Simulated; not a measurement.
## As monolayer: optical mode 2 Eg to Bg single part against strain, fitted and tested on a withheld row

System: As monolayer, 2 As in the cell. From the study “As monolayer: modes against uniaxial strain along the armchair direction, normal to a, with the width clamped”.

Method: DFT PBE, scalar-relativistic, plane waves, PAW; PAW set soft_1. Settings shared by all rows: cutoff 420 eV, 9×9×1 k-mesh. The width is clamped, so the contraction across the strain that a free sheet shows is left out. These are harmonic frequencies at zero temperature: anharmonic shifts, linewidths and thermal expansion are left out. The starting cell was built on a prototype and not taken from a measurement. Only the zone centre was solved, so an instability at another wavevector cannot show here. In a sheet the LO-TO splitting vanishes at the zone centre, so no such term is missing here.

Optical modes are counted from below at rest and tracked from member to member by their patterns, and modes that stay within 0.3 cm⁻¹ of each other stand once; the cell is clamped and the atoms are relaxed.

Computed values, one withheld:

```
strain (%)  optical mode 2 Eg to Bg single part (cm⁻¹)
        -3                                      237.53
        -2                                      236.95
        -1                                      236.32
         0                                      235.66
         1                                      234.97
         2                                      234.24
         3                                      233.47
         4                                           ?
         5                                      231.84
```

Choose a law, fit it, and give the withheld optical mode 2 Eg to Bg single part (strain = 4 %).

**Law.** A mode that keeps its pattern shifts smoothly with strain, linearly at first; a cubic holds the slope and its change. In symbols, ω = c0 + c1 x + c2 x² + c3 x³, x in %, with optical mode 2 Eg to Bg single part in cm⁻¹.

**Fit.** Least squares on 8 rows gives c0 = 235.663, c1 = -0.6774, c2 = -0.01792 and c3 = 9.3036e-5.

```
strain (%)  computed      fit  computed − fit
        -3    237.53  237.531          -0.001
        -2    236.95  236.945           0.005
        -1    236.32  236.322          -0.002
         0    235.66  235.663          -0.003
         1    234.97  234.968           0.002
         2    234.24  234.237           0.003
         3    233.47  233.472          -0.002
         5    231.84  231.840           0.000
```

At zero strain the mode shifts by -0.677 cm⁻¹, or -0.287 %, for each percent of strain.

**Prediction.** At strain = 4 % the law predicts 232.673 cm⁻¹. The computed value is 232.66 cm⁻¹, 0.013 below the prediction (under 0.1 % of it). The row lies between fitted rows, so this is an interpolation. The miss is 4.8 times the rms residual of the fit, 0.003.

Measured cost of this study's runs, whether or not they are used above (PBE, As, 2 atoms, k-mesh 9×9×1, cutoff 420 eV), all on 4 threads of Intel Xeon Platinum 8488C (Sapphire Rapids), shared host:

| run | runs | wall time |
| --- | --- | --- |
| cell relaxation | 2 | 2.1 to 4.9 s each |
| DFPT phonons | 9 | 15 to 20 s each |
| relaxation of atoms | 8 | 5.8 to 7.3 s each |

[Logs are printed without paths, hosts, clocks, repeated set-up lines and the standing remarks that a program may print on its own settings, such as how far it seeks lower states.]

[Hosts, paths, dates, database ids (printed as entryN), source tags and the programs' standing remarks are cut or masked in the printed files.]
